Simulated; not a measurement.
# TeWS monolayer, Janus: energy less the reference against strain, fitted and tested on a withheld row

System: TeWS monolayer, Janus, 1 W, 1 S and 1 Te in the cell. From the study “TeWS monolayer, Janus: modes against biaxial strain in the plane of the sheet”.

Method: DFT PBEsol, scalar-relativistic, plane waves, PAW; PAW set soft_1. Settings shared by all rows: cutoff 420 eV, 9×9×1 k-mesh. Spin-orbit coupling is left out, which can matter for the heavy elements here. The starting cell was built on a prototype and not taken from a measurement. The PAW files were made for PBE; the program adapts parts of them to the functional of the run, but their partial waves stay those of PBE, an approximation that was not tested in this session. Only the zone centre was solved, so an instability at another wavevector cannot show here.

Energies are extrapolated to zero smearing, and E0 is that at rest; the cell is clamped and the atoms are relaxed.

The table, with one value held back:

```tsv
strain (%)	energy less the reference (meV/atom)
-3	?
-2	12.18
-1	2.97
0	0.00
1	2.83
2	11.10
3	24.45
4	42.58
5	65.21
```

Fit the rows given and predict the energy less the reference at strain = -3 %.

**Law.** Counted from rest, the energy starts with the square of the strain, and a cubic term holds the first anharmonic part. In symbols, E = c2 x² + c3 x³, x in %, with energy less the reference in meV/atom.

**Fit.** Least squares on 7 rows gives c2 = 2.9022 and c3 = -0.05921.

```tsv
strain (%)	computed	fit	computed − fit
-2	12.18	12.082	0.098
-1	2.97	2.961	0.009
1	2.83	2.843	-0.013
2	11.10	11.135	-0.035
3	24.45	24.521	-0.071
4	42.58	42.646	-0.066
5	65.21	65.154	0.056
```

The cubic term is negative, so stretching costs less than compression of the same size.

**Prediction.** At strain = -3 % the law predicts 27.718 meV/atom. The computed value is 28.11 meV/atom, 0.392 above the prediction. The row lies beyond the fitted rows, so this is an extrapolation. The miss is 6.8 times the rms residual of the fit, 0.058.

Measured cost of this study's runs, whether or not they are used above (PBEsol, TeWS, 3 atoms, k-mesh 9×9×1, cutoff 420 eV), all on 4 threads of Arm Neoverse V2, shared host:

| run | runs | wall time |
| --- | --- | --- |
| cell relaxation | 3 | 8.8 to 15 s each |
| DFPT phonons | 9 | 30 to 36 s each |
| relaxation of atoms | 8 | 11 to 12 s each |

[Logs are printed without paths, hosts, clocks, repeated set-up lines and the standing remarks that a program may print on its own settings, such as how far it seeks lower states.]

[Hosts, paths, dates, database ids (printed as entryN), source tags and the programs' standing remarks are cut or masked in the printed files.]
